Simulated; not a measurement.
# Calculated records

```json
{"subject": "Work function of Ir(100): what the settings cost and change", "lattice_ang": [[2.7153, 0.0, 0.0], [0.0, 2.7153, 0.0], [0.0, 0.0, 29.52]], "atoms": [["Ir", 0.0, 0.0, 0.3049], ["Ir", 0.5, 0.5, 0.3699], ["Ir", 0.0, 0.0, 0.435], ["Ir", 0.5, 0.5, 0.5], ["Ir", 0.0, 0.0, 0.565], ["Ir", 0.5, 0.5, 0.6301], ["Ir", 0.0, 0.0, 0.6951]], "method": "plane-wave DFT, PBE, built-in PAW", "program": "unnamed code", "settings_of_one_run": "metal Ir, face 100, setting cutoff 200 eV", "cost": "13 runs, 16 min in all on 2 threads of Arm Neoverse N1, shared host (the runs of this entry)", "notes": "The program’s warnings: cutoff below recommended, vacuum density over bound and xc potential rough in thin density. Against the finest mesh, 22 points along a, the coarser ones are off by -0.10 (3), -0.15 (5) and +0.02 (10) eV. The program marks the value as in doubt in “cutoff 200 eV”. The ladder’s slabs use the tabulated experimental lattice constant (two decimals; a low-temperature value for the alkali metals).", "results": {"work_function_cutoff_200_ev": "6.096 eV", "work_function_cutoff_420_ev": "5.547 eV", "work_function_cutoff_600_ev": "5.547 eV", "work_function_mesh_5x5": "5.396 eV"}}
```

[Logs are printed without paths, hosts, clocks, repeated set-up lines and the standing remarks that a program may print on its own settings, such as how far it seeks lower states.]

[Hosts, paths, dates, database ids (printed as entryN), source tags and the programs' standing remarks are cut or masked in the printed files.]

[Maps of the electrostatic potential energy from the program leave out the sawtooth potential of an applied field or a dipole correction, so their vacuum need not be flat; planar profiles and work functions include it.]
